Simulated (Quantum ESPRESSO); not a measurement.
# Energy and gap at +3 % biaxial strain: honeycomb SnS, 1 layer

How the rows were computed: Quantum ESPRESSO 7.5 driven by ASE, PBE, GBRV ultrasoft, ESM (bc1); atomic heights clamped; cell area 12.241 Å² at zero strain.

```
strain (%)  energy (meV a cell)  gap on the mesh (eV)
        −3                36.98                 2.366
      −1.5                 8.83                 2.341
         0                 0.00                 2.318
      +1.5                 8.27                 2.297
```

**Question.** What are energy and gap at +3 %, and how stiff is the sheet?

**Worked estimate.** About zero, E'' = (8.83 + 8.27 − 2 × 0.00)/1.5² = 7.60 meV per %² and E' = (8.27 − 8.83)/3 = −0.19 meV per %. With E = A K ε², where K = (C11 + C22)/2 + C12 (C11 + C12 for a hexagonal sheet), K = 7.60 × 10/(2 × 12.241) × 16.02 = 50 N/m. The parabola gives E(+3 %) = 0.00 + 3 × (−0.19) + 4.5 × 7.60 = 33.6 meV. Continuing the last slope, the gap is 2 × 2.297 − 2.318 = 2.276 eV.

**The withheld run.** E = 31.7 meV and the gap 2.271 eV. The parabola misses by +1.9 meV, too high, since bonds soften under tension. The gap's line misses by +0.005 eV.

Caveats: Clamped heights stiffen sheets with several planes. Semilocal gap, no spin-orbit coupling.

Measured cost: 3.5 min on 2 MPI ranks of Arm Neoverse V2, shared host (Quantum ESPRESSO, whole script of 5 runs, PBE, SnS, k-mesh 12×12×1, cutoff 40 Ry).

[Logs are printed without paths, hosts, clocks, repeated set-up lines and the standing remarks that a program may print on its own settings, such as how far it seeks lower states.]
